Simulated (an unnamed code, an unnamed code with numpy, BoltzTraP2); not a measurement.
# SiHgN2 (invented, CuAu-ordered zincblende type): electron mobility, acoustic against temperature, fitted and tested on a withheld row

System: SiHgN2 (invented, CuAu-ordered zincblende type), 1 Hg, 1 Si and 2 N in the cell, space group P-4m2. Cell as run: a = 3.044, b = 3.044, c = 5.217 Å, angles 90.0, 90.0, 90.0°, 4 atoms. From the study “SiHgN2 (invented, CuAu-ordered zincblende type): polar coupling, polarons and model mobilities”.

Method: DFT PBEsol, scalar-relativistic, plane waves, PAW (unnamed code). Settings shared by all rows: cutoff 420 eV. The relaxation-time mobilities include in-scattering, computed again from the inputs after a first pass without it. The continuum model cannot tell whether a carrier traps itself on a few atoms, as holes do in many halides and oxides. Two models stand side by side: the polaron model dresses the carrier and counts polar modes alone, while the relaxation-time model keeps the bare mass and adds acoustic and impurity scattering, so their mobilities need not agree. Hellwarth's formula also reads low where kT is well under the phonon energy, by about 3kT/2ħω. These are closed-form models on parabolic, isotropic bands, good for trends.

Models at n = N_ionised = 1e16 cm^-3; no intervalley or optical deformation scattering.

Results; the value marked ? is withheld:

```csv
temperature (K),"electron mobility, acoustic (cm²/Vs)"
100,774000
150,423000
200,275000
300,?
400,97400
500,69700
700,42100
```

**Question.** What electron mobility, acoustic should the row at temperature = 300 K hold? Fit a suitable law to the other rows.

**Law.** Phonon-limited mobilities often follow a power of the temperature over a limited range, a straight line of ln μ against ln T. Only rows from 200 K up are used. In symbols, ln μ = c0 + c1 ln T, with electron mobility, acoustic in cm²/Vs.

**Fit.** Least squares on 4 rows: the means are 6.01388 for ln T and 11.4527 for ln μ; the sums about the means are Sxx = 0.841449 and Sxy = -1.26048. So c1 = Sxy/Sxx = -1.498 and c0 = 11.4527 − c1 × 6.01388 = 20.461.

```csv
temperature (K),ln T,ln μ,computed,fit,computed − fit
200,5.2983,12.5245,275000,274895.6,104.4
400,5.9915,11.4866,97400,97317.4,82.6
500,6.2146,11.1520,69700,69670.3,29.7
700,6.5511,10.6478,42100,42085.2,14.8
```

The exponent is c1 = -1.5, so μ goes as T^-1.5 over this range. This recovers the T^(−3/2) law that the deformation-potential formula has built in.

**Prediction.** At temperature = 300 K, ln T = 5.7038, the fit gives ln μ = 11.9167, so the law predicts 149747.8 cm²/Vs. The computed value is 150000 cm²/Vs, 252.2 above the prediction (0.2 % of it). The row lies between fitted rows, so this is an interpolation.

Measured cost of this study's runs, whether or not they are used above (SiHgN2, 4 atoms), all on 2 threads of Intel Xeon 6975P-C (Granite Rapids), shared host:

| program | run | level | k-mesh | cutoff | dense mesh | runs | wall time |
| --- | --- | --- | --- | --- | --- | --- | --- |
| unnamed code | SCF | PBEsol | 6×6×4 | 420 eV | – | 1 | 1 s |
| unnamed code | cell relaxation | PBEsol | 6×6×4 | 420 eV | – | 1 | 11 s |
| unnamed code | cell relaxation | PBEsol | 12×12×8 | 420 eV | – | 2 | 20 to 35 s each |
| unnamed code | SCF, dense-mesh levels and bands, from a saved state | PBEsol | 12×12×8 | 420 eV | 18×18×12 | 1 | 14 s |
| unnamed code | SCF and states at listed k-points, from a saved state | PBEsol | 12×12×8 | 420 eV | – | 3 | 4.9 to 8.3 s each |
| BoltzTraP2 | BoltzTraP2 interpolation and integration | PBEsol | – | – | 18×18×12 | 1 | 6.7 s |
| unnamed code | relaxation of atoms and states at listed k-points | PBEsol | 10×10×6 | 420 eV | – | 6 | 8.7 to 22 s each |
| unnamed code | relaxation of atoms | PBEsol, spin-orbit | 10×10×6 | 420 eV | – | 1 | 78 s |
| unnamed code | DFPT phonons | PBEsol | 12×12×8 | 420 eV | – | 1 | 3.1 min |

[Launcher and loader lines and one remark on files are left out of these logs.]

[Logs are printed without paths, hosts, clocks, repeated set-up lines and the standing remarks that a program may print on its own settings, such as how far it seeks lower states.]

[Hosts, paths, dates, database ids (printed as entryN), source tags and the programs' standing remarks are cut or masked in the printed files.]
